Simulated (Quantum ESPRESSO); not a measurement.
# Ag (Silver): electron-phonon coupling, part 2 of 3

How strong is the electron-phonon coupling in Ag (Silver)?

Quantum ESPRESSO 7.5; DFT PBEsol, scalar-relativistic, plane waves, PseudoDojo norm-conserving pseudopotentials.

So far. Step 2 (A probe with smearing): No gap opens on this mesh, so smearing is kept; the start stands at -2.2 GPa. Step 4 (Self-consistent run for the response): The cell stands at -0.19 GPa, close enough for phonons. The relaxed cell has a = 4.055 Å (conventional setting).

### Step 7. Phonons on a q mesh

Linear response treats each wavevector in the unit cell, with no supercell; the 4×4×4 mesh fixes the range of the force constants to be had. The change of the potential is kept for the electron-phonon matrix elements.

ph.in

```
phonons
 &inputph
    prefix='x',
    outdir='./tmp',
    fildyn='x.dyn',
    tr2_ph=1.0d-18,
    alpha_mix(1)=0.4,
    nmix_ph=8,
    ldisp=.true.,
    nq1=4,
    nq2=4,
    nq3=4,
    electron_phonon='interpolated',
    fildvscf='dvscf',
    el_ph_sigma=0.005,
    el_ph_nsigma=10,
 /
```

Launch:

```sh
> OMP_NUM_THREADS=1 mpirun -n 4 ph.x -nk 4 -in ph.in > ph.out
```

Numbers of over 12 decimals in the logs are rounded to 6 here.

The log of the run:

```text
[banners, grids, parts of the stress and lines that vanish by symmetry left out]
[banner, memory and clock lines left out]
Program PHONON v.7.5

     ./tmp/x.save/

     IMPORTANT: XC functional enforced from input :
     Exchange-correlation= PBESOL
                           (   1   4  10   8   0   0   0)
     Any further DFT definition will be discarded
     Please, verify this is what you really want

     G-vector sticks info

     Reading collected, re-writing distributed wavefunctions in ./tmp/

     Dynamical matrices for ( 4, 4, 4)  uniform grid of q-points
     (   8 q-points):
       N         xq(1)         xq(2)         xq(3)
       1   0.000000000   0.000000000   0.000000000
       2   0.176776695   0.176776695  -0.176776695
[...]
Number and degeneracy of irreps per q-point
       N         xq(1)         xq(2)         xq(3)   N irreps
       1   0.000000000   0.000000000   0.000000000       1
        3
       2   0.176776695   0.176776695  -0.176776695       2
        1   2
[...]
1   2
[...]
1   2
[...]
No degeneracy
[...]
No degeneracy
       7  -0.707106781   0.000000000   0.000000000       2
        1   2
       8  -0.707106781   0.353553391   0.000000000       2
        1   2

     Saving dvscf to file. Distribute only q points, not irreducible representations.

     Calculation of q =    0.0000000   0.0000000   0.0000000

     phonons

     bravais-lattice index     =            0
     lattice parameter (alat)  =       5.4179  a.u.
     unit-cell volume          =     112.4521 (a.u.)^3
     number of atoms/cell      =            1
     number of atomic types    =            1
     kinetic-energy cut-off    =      82.0000  Ry
     charge density cut-off    =     328.0000  Ry
     convergence threshold     =      1.0E-18
     beta                      =       0.4000
     number of iterations used =            8
     Exchange-correlation= PBESOL
                           (   1   4  10   8   0   0   0)

     celldm(1)=    5.41786  celldm(2)=    0.00000  celldm(3)=    0.00000
     celldm(4)=    0.00000  celldm(5)=    0.00000  celldm(6)=    0.00000

     crystal axes: (cart. coord. in units of alat)
               a(1) = (  0.0000  0.7071  0.7071 )
               a(2) = (  0.7071  0.0000  0.7071 )
               a(3) = (  0.7071  0.7071  0.0000 )

     reciprocal axes: (cart. coord. in units 2 pi/alat)
               b(1) = ( -0.7071  0.7071  0.7071 )
               b(2) = (  0.7071 -0.7071  0.7071 )
               b(3) = (  0.7071  0.7071 -0.7071 )

     Atoms inside the unit cell:

     Cartesian axes

     site n.  atom      mass           positions (alat units)
        1  Ag    107.8682   tau(    1) = (    0.00000    0.00000    0.00000  )

     Computing dynamical matrix for
                    q = (   0.0000000   0.0000000   0.0000000 )

     49 Sym.Ops. (with q -> -q+G )

     G cutoff =  243.8760  (  11191 G-vectors)     FFT grid: ( 32, 32, 32)

     number of k points=   145  Marzari-Vanderbilt smearing, width (Ry)=  0.0200

     PseudoPot. # 1 for Ag read from file:
     ./pseudo/Ag.upf
     Pseudo is Norm-conserving + core correction, Zval = 19.0

     Mode symmetry, O_h (m-3m)  point group:

     Atomic displacements:
     There are    1 irreducible representations

     Representation     1      3 modes -  To be done

     Alpha used in Ewald sum =   2.8000

     Representation #   1 modes #   1   2   3

     Self-consistent Calculation
      iter #   1   av.it.:   8.5
      thresh= 1.000E-02 alpha_mix =  0.400 |ddv_scf|^2 =  1.841E-05
      iter #   2   av.it.:  11.0
      thresh= 4.291E-04 alpha_mix =  0.400 |ddv_scf|^2 =  1.936E-06
[...]
End of self-consistent calculation

     Convergence has been achieved

     Number of q in the star =    1
     List of q in the star:
[...]
Diagonalizing the dynamical matrix

     q = (    0.000000000   0.000000000   0.000000000 )

 **************************************************************************
     freq (    1) =      -0.711693 [THz] =     -23.739535 [cm-1]
     freq (    2) =      -0.711693 [THz] =     -23.739535 [cm-1]
     freq (    3) =      -0.711693 [THz] =     -23.739535 [cm-1]
 **************************************************************************

     Mode symmetry, O_h (m-3m)  point group:

     freq (   1-   3) =        -23.7  [cm-1]   --> T_1u G_15  G_4- I
     Electron-phonon interaction  ...

     [... narrower broadenings left out ...]
     Gaussian Broadening:   0.020 Ry, ngauss=   0
     DOS =  1.787302 states/spin/Ry/Unit Cell at Ef= 17.794574 eV
     lambda(    1)= -0.0000   gamma=    0.00 GHz
     lambda(    2)= -0.0000   gamma=    0.00 GHz
     lambda(    3)= -0.0000   gamma=    0.00 GHz
     [... wider broadenings left out ...]

     Number of q in the star =    1
     List of q in the star:
[...]
Calculation of q =    0.1767767   0.1767767  -0.1767767
     [... set-up and bands at k+q left out ...]

     Mode symmetry, C_3v (3m)   point group:

     Atomic displacements:
     There are    2 irreducible representations

     Representation     1      1 modes -  To be done

[...]
Message from routine init_vloc:
     Interpolation table for Vloc re-allocated

     Alpha used in Ewald sum =   2.8000

     Representation #   1 mode #   1

     Self-consistent Calculation

[...]
[... iterations left out ...]
[...]
End of self-consistent calculation

     Convergence has been achieved

     Representation #   2 modes #   2   3

[...]
[... iterations left out ...]
[...]
Convergence has been achieved

[...]
Diagonalizing the dynamical matrix

     q = (    0.176776695   0.176776695  -0.176776695 )

[...]
freq (    1) =       1.460415 [THz] =      48.714204 [cm-1]
     freq (    2) =       1.460415 [THz] =      48.714204 [cm-1]
     freq (    3) =       3.805053 [THz] =     126.922913 [cm-1]
[...]
Mode symmetry, C_3v (3m)   point group:

     freq (   1-   2) =         48.7  [cm-1]   --> E    L_3
     freq (   3-   3) =        126.9  [cm-1]   --> A_1  L_1
     Electron-phonon interaction  ...

     [... narrower broadenings left out ...]
     Gaussian Broadening:   0.020 Ry, ngauss=   0
     DOS =  1.787302 states/spin/Ry/Unit Cell at Ef= 17.794574 eV
     lambda(    1)=  0.0890   gamma=    0.32 GHz
     lambda(    2)=  0.0900   gamma=    0.33 GHz
     lambda(    3)=  0.0302   gamma=    0.75 GHz
     [... wider broadenings left out ...]

[...]
[... set-up and bands at k+q left out ...]

     Mode symmetry, D_3d (-3m)  point group:

[...]
Representation #   1 mode #   1

[...]
Convergence has been achieved

     Representation #   2 modes #   2   3

[...]
Convergence has been achieved

[...]
q = (   -0.353553391  -0.353553391   0.353553391 )

[...]
freq (    1) =       2.251096 [THz] =      75.088477 [cm-1]
     freq (    2) =       2.251096 [THz] =      75.088477 [cm-1]
     freq (    3) =       5.292121 [THz] =     176.526162 [cm-1]
[...]
Mode symmetry, D_3d (-3m)  point group:

     freq (   1-   2) =         75.1  [cm-1]   --> E_u  L_3'
     freq (   3-   3) =        176.5  [cm-1]   --> A_2u L_2'
[...]
lambda(    1)=  0.0227   gamma=    0.20 GHz
     lambda(    2)=  0.0241   gamma=    0.21 GHz
     lambda(    3)=  0.0176   gamma=    0.84 GHz
[...]
Mode symmetry, C_4v (4mm)  point group:

[...]
Convergence has been achieved

     Representation #   2 modes #   2   3

[...]
Convergence has been achieved

[...]
q = (    0.353553391   0.000000000   0.000000000 )

[...]
freq (    1) =       2.370410 [THz] =      79.068380 [cm-1]
     freq (    2) =       2.370410 [THz] =      79.068380 [cm-1]
     freq (    3) =       3.842060 [THz] =     128.157313 [cm-1]
[...]
Mode symmetry, C_4v (4mm)  point group:

     freq (   1-   2) =         79.1  [cm-1]   --> E    G_5 D_5
     freq (   3-   3) =        128.2  [cm-1]   --> A_1  G_1 D_1
[...]
lambda(    1)=  0.0391   gamma=    0.37 GHz
     lambda(    2)=  0.0364   gamma=    0.35 GHz
     lambda(    3)=  0.0579   gamma=    1.46 GHz
[...]
Mode symmetry, C_s (m)     point group:

[...]
Convergence has been achieved

[...]
Convergence has been achieved

[...]
Convergence has been achieved

[...]
q = (   -0.176776695  -0.530330086   0.530330086 )

[...]
freq (    1) =       2.853561 [THz] =      95.184545 [cm-1]
     freq (    2) =       3.412158 [THz] =     113.817333 [cm-1]
     freq (    3) =       4.882230 [THz] =     162.853670 [cm-1]
[...]
Mode symmetry, C_s (m)     point group:

     freq (   1-   1) =         95.2  [cm-1]   --> A''
     freq (   2-   2) =        113.8  [cm-1]   --> A'
     freq (   3-   3) =        162.9  [cm-1]   --> A'
[...]
lambda(    1)=  0.0688   gamma=    0.96 GHz
     lambda(    2)=  0.0592   gamma=    1.18 GHz
     lambda(    3)=  0.0245   gamma=    0.99 GHz
[...]
Mode symmetry, C_2v (mm2)  point group:

[...]
Convergence has been achieved

[...]
Convergence has been achieved

[...]
Convergence has been achieved

[...]
q = (    0.000000000  -0.353553391   0.353553391 )

[...]
freq (    1) =       2.216924 [THz] =      73.948634 [cm-1]
     freq (    2) =       3.449805 [THz] =     115.073116 [cm-1]
     freq (    3) =       4.574041 [THz] =     152.573581 [cm-1]
[...]
Mode symmetry, C_2v (mm2)  point group:

     freq (   1-   1) =         73.9  [cm-1]   --> B_1  D_3  S_3
     freq (   2-   2) =        115.1  [cm-1]   --> B_2  D_4  S_4
     freq (   3-   3) =        152.6  [cm-1]   --> A_1  D_1  S_1
[...]
lambda(    1)=  0.0230   gamma=    0.19 GHz
     lambda(    2)=  0.0334   gamma=    0.68 GHz
     lambda(    3)=  0.0435   gamma=    1.55 GHz
[...]
Calculation of q =   -0.7071068   0.0000000   0.0000000
     [... set-up and bands at k+q left out ...]

     Mode symmetry, D_4h(4/mmm) point group:

     Atomic displacements:
     There are    2 irreducible representations

[...]
Alpha used in Ewald sum =   2.8000

     Representation #   1 mode #   1

[...]
Convergence has been achieved

     Representation #   2 modes #   2   3

[...]
Convergence has been achieved

[...]
Diagonalizing the dynamical matrix

     q = (   -0.707106781   0.000000000   0.000000000 )

[...]
freq (    1) =       3.447284 [THz] =     114.989023 [cm-1]
     freq (    2) =       3.447284 [THz] =     114.989023 [cm-1]
     freq (    3) =       5.237568 [THz] =     174.706460 [cm-1]
[...]
Mode symmetry, D_4h(4/mmm) point group:

     freq (   1-   2) =        115.0  [cm-1]   --> E_u  X_5' M_5'
     freq (   3-   3) =        174.7  [cm-1]   --> A_2u X_4' M_4'
     Electron-phonon interaction  ...

     [... narrower broadenings left out ...]
     Gaussian Broadening:   0.020 Ry, ngauss=   0
     DOS =  1.787302 states/spin/Ry/Unit Cell at Ef= 17.794574 eV
     lambda(    1)=  0.0200   gamma=    0.41 GHz
     lambda(    2)=  0.0231   gamma=    0.47 GHz
     lambda(    3)=  0.0323   gamma=    1.51 GHz
     [... wider broadenings left out ...]

[...]
Calculation of q =   -0.7071068   0.3535534   0.0000000
     [... set-up and bands at k+q left out ...]

     Mode symmetry, D_2d (-42m) point group:

     Atomic displacements:
     There are    2 irreducible representations

     Representation     1      1 modes -  To be done

     Representation     2      2 modes -  To be done

     Alpha used in Ewald sum =   2.8000

     Representation #   1 mode #   1

     Self-consistent Calculation

[...]
[... iterations left out ...]
[...]
End of self-consistent calculation

     Convergence has been achieved

     Representation #   2 modes #   2   3

     Self-consistent Calculation

      iter #   1   av.it.:   9.3
      thresh= 1.000E-02 alpha_mix =  0.400 |ddv_scf|^2 =  2.207E-04

      [... iterations left out ...]
      iter #  10   av.it.:  12.8
      thresh= 7.847E-10 alpha_mix =  0.400 |ddv_scf|^2 =  7.476E-19

     End of self-consistent calculation

     Convergence has been achieved

     Number of q in the star =    6
     List of q in the star:
[...]
Diagonalizing the dynamical matrix

     q = (   -0.707106781   0.353553391   0.000000000 )

 **************************************************************************
     freq (    1) =       3.343226 [THz] =     111.518025 [cm-1]
     freq (    2) =       4.345987 [THz] =     144.966531 [cm-1]
     freq (    3) =       4.345987 [THz] =     144.966531 [cm-1]
 **************************************************************************

     Mode symmetry, D_2d (-42m) point group:

     freq (   1-   1) =        111.5  [cm-1]   --> B_2  X_3  W_2
     freq (   2-   3) =        145.0  [cm-1]   --> E    X_5  W_3
     Electron-phonon interaction  ...

     [... narrower broadenings left out ...]
     Gaussian Broadening:   0.020 Ry, ngauss=   0
     DOS =  1.787302 states/spin/Ry/Unit Cell at Ef= 17.794574 eV
     lambda(    1)=  0.0889   gamma=    1.70 GHz
     lambda(    2)=  0.0372   gamma=    1.20 GHz
     lambda(    3)=  0.0373   gamma=    1.20 GHz
     [... wider broadenings left out ...]

     Number of q in the star =    6
     List of q in the star:
[...]
5   0.353553391  -0.000000000  -0.707106781
          6  -0.353553391   0.000000000   0.707106781


[key lines of the parts left out:]
the Fermi energy is    17.6936 ev
```

Run time: 54 min. Hardware: 4 MPI ranks of Arm Neoverse V1, shared host.

Read from the output:

| Quantity | Value |
| --- | --- |
| largest acoustic frequency at the zone centre before the sum rule | -23.74 cm⁻¹ |
| lowest mode on the q mesh (acoustic ones at the zone centre apart) | 48.71 cm⁻¹ |

Frequencies (cm⁻¹) at each irreducible wavevector; negative means imaginary. Frequencies by wavevector:

```tsv
q (fractions)	star	mode 1	mode 2	mode 3
0 0 0	1	-23.74	-23.74	-23.74
0 0 0.25	8	48.71	48.71	126.9
0 0 -0.5	4	75.09	75.09	176.5
0 0.25 0.25	6	79.07	79.07	128.2
0 0.25 -0.5	24	95.18	113.8	162.8
0 0.25 -0.25	12	73.95	115.1	152.6
0 -0.5 -0.5	3	115	115	174.7
0.25 -0.5 -0.25	6	111.5	145	145
```

Couplings of single modes at a Gaussian broadening of 0.02 Ry, as ph.x prints them; it sets λ to zero for modes under 20 cm⁻¹. Mode couplings:

```tsv
q (fractions)	mode	frequency (cm⁻¹)	λ	linewidth γ (GHz)
0 0 0.25	1	48.71	0.089	0.32
0 0 0.25	2	48.71	0.09	0.33
0 0 0.25	3	126.9	0.0302	0.75
0 0 -0.5	1	75.09	0.0227	0.2
0 0 -0.5	2	75.09	0.0241	0.21
0 0 -0.5	3	176.5	0.0176	0.84
0 0.25 0.25	1	79.07	0.0391	0.37
0 0.25 0.25	2	79.07	0.0364	0.35
0 0.25 0.25	3	128.2	0.0579	1.46
0 0.25 -0.5	1	95.18	0.0688	0.96
0 0.25 -0.5	2	113.8	0.0592	1.18
0 0.25 -0.5	3	162.8	0.0245	0.99
0 0.25 -0.25	1	73.95	0.023	0.19
0 0.25 -0.25	2	115.1	0.0334	0.68
0 0.25 -0.25	3	152.6	0.0435	1.55
0 -0.5 -0.5	1	115	0.02	0.41
0 -0.5 -0.5	2	115	0.0231	0.47
0 -0.5 -0.5	3	174.7	0.0323	1.51
0.25 -0.5 -0.25	1	111.5	0.0889	1.7
0.25 -0.5 -0.25	2	145	0.0372	1.2
0.25 -0.5 -0.25	3	145	0.0373	1.2
```

The acoustic modes at Γ come out as far as 23.7 cm⁻¹ from zero, where they should vanish, a sizeable error of basis and grid or of the response kernel of this functional.

### Step 8. Force constants in real space

The dynamical matrices of the mesh are Fourier-transformed to force constants in real space.

q2r.in

```
 &input
    fildyn='x.dyn',
    zasr='crystal',
    flfrc='x.fc',
    la2F=.true.,
 /
```

Launch:

```sh
> q2r.x < q2r.in > q2r.out
```

The log of the run:

```text
[banners, grids, parts of the stress and lines that vanish by symmetry left out]
[banner, memory and clock lines left out]
Program Q2R v.7.5

  reading grid info from file x.dyn0

  reading force constants from file x.dyn1
  Dielectric Tensor not found
  nqs=            1
 q=   0.00000000  0.00000000  0.00000000
  reading force constants from file x.dyn2
  nqs=            8
 q=   0.17677670  0.17677670 -0.17677670
[...]
reading force constants from file x.dyn7
  nqs=            3
[...]
reading force constants from file x.dyn8
  nqs=            6
[...]
q=   0.35355339 -0.00000000 -0.70710678
 q=  -0.35355339  0.00000000  0.70710678

      q-space grid ok, #points =   64

      fft-check success (sum of imaginary terms < 10^-12)

   Preparing gamma for a2F

 Broadening =      0.005
      q-space grid ok, #points =   64

      fft-check success (sum of imaginary terms < 10^-12)

 Broadening =      0.010
[...]
Broadening =      0.045
      q-space grid ok, #points =   64

      fft-check success (sum of imaginary terms < 10^-12)

 Broadening =      0.050
      q-space grid ok, #points =   64

      fft-check success (sum of imaginary terms < 10^-12)
```

The job ended after 0.47 s (1 thread).

### Step 9. Dispersion

From the force constants any wavevector is cheap; points of the mesh come back as solved, but for the sum rule and, in polar crystals, the LO-TO term at Γ; the rest is interpolation.

matdyn.in

```
 &input
    asr='crystal',
    flfrc='x.fc',
    flfrq='x.freq',
    flvec='x.modes',
    q_in_band_form=.true.,
    q_in_cryst_coord=.true.,
 /
8
  0.0000000   0.0000000   0.0000000  12  ! GAMMA
  0.5000000   0.0000000   0.5000000  12  ! X
  0.6250000   0.2500000   0.6250000   1  ! U
  0.3750000   0.3750000   0.7500000  12  ! K
  0.0000000   0.0000000   0.0000000  12  ! GAMMA
  0.5000000   0.5000000   0.5000000  12  ! L
  0.5000000   0.2500000   0.7500000  12  ! W
  0.5000000   0.0000000   0.5000000   1  ! X
```

Launch:

```sh
> matdyn.x -in matdyn.in > matdyn.out
```

The log of the run:

```text
[banner, memory and clock lines left out]
Program MATDYN v.7.5

 mass for atomic type   1 not given; uses mass from file x.fc
 Norm of the difference between old and new effective charges:    0.000000

 Norm of the difference between old and new force-constants:   0.000996161

     Message from routine matdyn:
     Z* not found in file x.fc, TO-LO splitting at q=0 will be absent!
     Message from routine matdyn:
     Z* not found in file x.fc, TO-LO splitting at q=0 will be absent!

Note: The following floating-point exceptions are signalling: IEEE_UNDERFLOW_FLAG
```

It took 0.46 s on 1 thread.

This step gave:

* lowest frequency on the path: 0 cm⁻¹
* mean frequency: 112.2 cm⁻¹
* Debye temperature (second moment): 219 K
* logarithmic mean frequency: 105.2 cm⁻¹

Matdyn.x, sum rule crystal. The phonon branches at the labelled points (cm⁻¹):

```tsv
point	branch 1	branch 2	branch 3
Γ	0	0	0
halfway	79	79	128
X	115	115	175
halfway	111	121	170
U	102	136	158
jump to K	102	136	158
halfway	54	88	137
Γ	0	0	0
halfway	49	49	127
L	75	75	176
halfway	90	115	164
W	112	145	145
halfway	113	123	166
X	115	115	175
```

The phonon branches as a text plot (rows in cm⁻¹):

```
    173 |          *****                        *****          **
    165 |         *     *                      *     **      **
    158 |        *       *                             *    *
    151 |                 ******              *         ** *
    143 |       *         **                 *           ***
    136 |                *  *   *                       *   *
    129 |      *        *    *              *          *     *
    121 |              *         *                            *
    114 |     *    *****      *                       *   *******
    107 |         *     **        *        *         *  **
     99 |        *        **   *                       *
     92 |    *  *           *             *         * *
     85 |                    *  *                  * *
     77 |      *              *    *             ****
     70 |   * *                  *       *     **
     63 |                      *              *
     55 |    *                  * * *        *
     48 |  *                            *   *
     40 |   *                    * *       *
     33 |                         *       *
     26 | **                       ****  *
     18 |                               *
     11 | *                         ***
      4 |*                           ***
         Γ           X  U|K            Γ         L        W     X
```

Lowest modes at the softest wavevector of the mesh; phase exp(i q.(R + tau)). Modes at q = (0.000, 0.000, 0.250):

```tsv
mode	frequency (cm⁻¹)
1	48.7
2	48.7
3	126.9
```

Displacements in mode 2 (48.7 cm⁻¹), the largest set to 1, in the home cell:
```
Ag1 -0.48  1.00  0.52
```

Displacements in mode 3 (126.9 cm⁻¹), the largest set to 1, in the home cell:
```
Ag1  1.00  1.00 -1.00
```

Force constants by pair (phonopy on the run's constants); pairs near half the supercell's span include their periodic images. Pair force constants, by row:

```tsv
atom	neighbour	distance (Å)	third of the trace (eV/Å²)	along the pair's line (eV/Å²)
Ag1	itself	0	5.53	–
Ag1	Ag	2.867	-0.452	-1.619
Ag1	Ag	4.055	0	-0.0638
Ag1	Ag	4.966	-0.0122	-0.0403
Ag1	Ag	5.734	0.0122	0.0295
Ag1	Ag	6.411	0.0055	0.0107
Ag1	Ag	7.023	0.0096	0.0096
```

Harmonic mean-square displacement, third of the trace. Mean-square displacements:

```tsv
T (K)	Ag1 U_eq (Å²)
0	0.00162
100	0.0035
300	0.00955
600	0.01892
```

Mode patterns, pair constants, displacements and means over the zone were worked out by phonopy from the force constants of q2r.x.

All branches are real along the path.

(Part 2 of 3 ends here.)

[Host names and launcher messages were left out of these logs when they were recorded.]

[Logs are printed without paths, hosts, clocks, repeated set-up lines and the standing remarks that a program may print on its own settings, such as how far it seeks lower states.]

[Hosts, paths, dates, database ids (printed as entryN), source tags and the programs' standing remarks are cut or masked in the printed files.]
